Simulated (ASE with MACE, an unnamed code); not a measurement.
# Adsorption of trimethylaluminium on W(110): energy and structure

How much energy does the adsorption of trimethylaluminium on W(110) release or cost, and how far does that hang on the level of theory?

Calculated with the unnamed code: Kohn-Sham DFT, PBE+D3(BJ), PAW (set soft_2), plane waves; cutoff 420 eV, fermi-dirac smearing of 0.1 eV (for the slabs). Every cell is relaxed with this functional, then solved at fixed geometry with r2SCAN+D4 and PBE+D3(BJ) on a denser mesh. Cutoffs: 420 eV for PBE+D3(BJ); 500 eV for r2SCAN+D4.

**The cells**

The cell holds 36 atoms: 36 W. Its edges and angles: a = 9.540 Å, b = 8.262 Å, c = 22.746 Å, α = 90.0°, β = 90.0°, γ = 54.7°. It derives from W (W(110)). The starting structure: Bcc W(110), 3 x 3 cells, four layers (lattice constants typed as starting values near PBE's), about 15 Å of vacuum, lower atoms held. Vacuum lies along c. 18 atoms are held.

- Trimethylaluminium on W(110): one whole molecule of trimethylaluminium lowered over a top site, eased by MACE.

Molecules sit alone in boxes of 15 to 16 Å, at Γ at every level, with a smearing of 0.01 eV.

The input of the single point on the relaxed bare surface:

```yaml
crystal:
  lattice:
    - [9.54, 0.0, 0.0]
    - [4.77, 6.7458, 0.0]
    - [0.0, 0.0, 22.7458]
  atoms:
    - { symbol: W, position: [0.83333, 0.33333, 0.04396] }
    - { symbol: W, position: [0.16667, 0.33333, 0.04396] }
    - { symbol: W, position: [0.5, 0.33333, 0.04396] }
    - { symbol: W, position: [0.83333, 0.66667, 0.04396] }
    [... 30 atom lines left out ...]
    - { symbol: W, position: [0.33333, 0.66667, 0.33576] }
    - { symbol: W, position: [0.66667, 0.66667, 0.33576] }
kpoints:
  mp_grid: { grid: [3, 3, 1] }
hamiltonian:
  xc: pbe
  dispersion: d3bj
scf:
  occupations: { method: fermi_dirac, width: 0.1 }
output:
  forces: true
  populations: true
  dos:
    method: { smearing: { sigma: 0.08 } }
    de: 0.1
    projected:
      site_lists:
        W: [W]
        slab: [... 36 sites ...]
  eigenvalues: true
  write_density: true
  write_potential: true
  volumetric_format: npy
```

| cell | formula | k-mesh | relaxation steps | gain on relaxing (eV) | free energy, PBE+D3(BJ) (eV) | time of its runs on this page |
| --- | --- | --- | --- | --- | --- | --- |
| W(110) | W36 | 3×3×1 | 4 | 0.31 | -373845.571 | 33 s |
| trimethylaluminium on W(110) | AlH9W36C3 | 3×3×1 | 39 | 2.84 | -375283.709 | 2.3 min |
| trimethylaluminium | AlH9C3 | 1×1×1 | 5 | 0.04 | -1435.052 | 21 s |

**Reaction energies**

Products less reactants, from the free energies above and their like at the other levels, in eV; negative values release energy:

```
                          change  PBE+D3(BJ)  r2SCAN+D4  PBE+D3(BJ), denser mesh
adsorption of trimethylaluminium       -3.09      -2.74                    -3.09
```

Worked for the first row at PBE+D3(BJ): (-375283.709) − (-373845.571) − (-1435.052) = -3.086 eV (from unrounded energies).

**What the relaxations did**

Bonds are pairs closer than 1.18 times the sum of covalent radii; a bond counts as made or broken only if it crosses from under that bound to over 1.3 times, or back. All concern the added atoms.

| cell | bonds to the surface at the end | nearest contact (Å) | made in DFT | broken in DFT | largest move (Å) |
| --- | --- | --- | --- | --- | --- |
| trimethylaluminium on W(110) | 4 Al–W, 4 C–W and 2 H–W | H–W 2.18 | 4 C–W, 3 Al–W and 2 H–W | 1 Al–C | 2.86 |

**Findings**

The change releases 3.09 eV at PBE+D3(BJ). The molecule has lost 1 of its 12 bonds, so the adsorption is dissociative. At the same geometries the levels give -3.09 (PBE+D3(BJ)) to -2.74 eV (r2SCAN+D4) and the denser mesh leaves it within 0.01 eV. Bonds broke during the DFT relaxation of trimethylaluminium on W(110), so its name describes the start, not the end.

Limits: These are static energies with no barriers, zero-point energy or heat. Where a gas molecule is taken up, its entropy is lost, which at room temperature and above is worth several tenths of an eV to over 1 eV a molecule and isn't counted. All slabs, the starting one too, were first eased by a machine-learned potential, and one starting arrangement a cell was relaxed; others may lie lower. Only one face is changed, and the cells carry no dipole correction. Levels with D3 or D4 differ in the size of their dispersion terms as well as in the functional. The reference for trimethylaluminium is the monomer, though the vapour holds dimers; counting from a dimer would weaken the binding by some tenths of an eV. Pairwise D3 takes no account of screening in a metal. Spin–orbit coupling is left out, which matters for the levels of the heavy elements. In some runs the program notes that positions were snapped to a detected symmetry and the exchange-correlation potential is rough where the density is thin.

Wall times in the study that this comes from, which may hold more runs than are used here (W; AlH9W36C3; AlH9C3, 13 to 49 atoms), on shared hosts:

| program | run | level | k-mesh | cutoff | hardware | runs | wall time |
| --- | --- | --- | --- | --- | --- | --- | --- |
| unnamed code | SCF | PBE+D3(BJ) | 1×1×1 to 4×4×1 | 420 eV | 4 threads of Arm Neoverse V2 | 4 | 3 s to 2.7 min each |
| unnamed code | relaxation of atoms | PBE+D3(BJ) | 1×1×1 to 3×3×1 | 420 eV | 4 threads of Arm Neoverse V2 | 3 | 12 s to 42 min each |
| unnamed code | SCF and DOS | PBE+D3(BJ) | 1×1×1 to 3×3×1 | 420 eV | 4 threads of Arm Neoverse V2 | 3 | 4.1 s to 2.7 min each |
| unnamed code | SCF | r2SCAN+D4 | 1×1×1 to 3×3×1 | 500 eV | 4 threads of Arm Neoverse V2 | 3 | 33 s to 3 min each |

[Logs are printed without paths, hosts, clocks, repeated set-up lines and the standing remarks that a program may print on its own settings, such as how far it seeks lower states.]

[Hosts, paths, dates, database ids (printed as entryN), source tags and the programs' standing remarks are cut or masked in the printed files.]
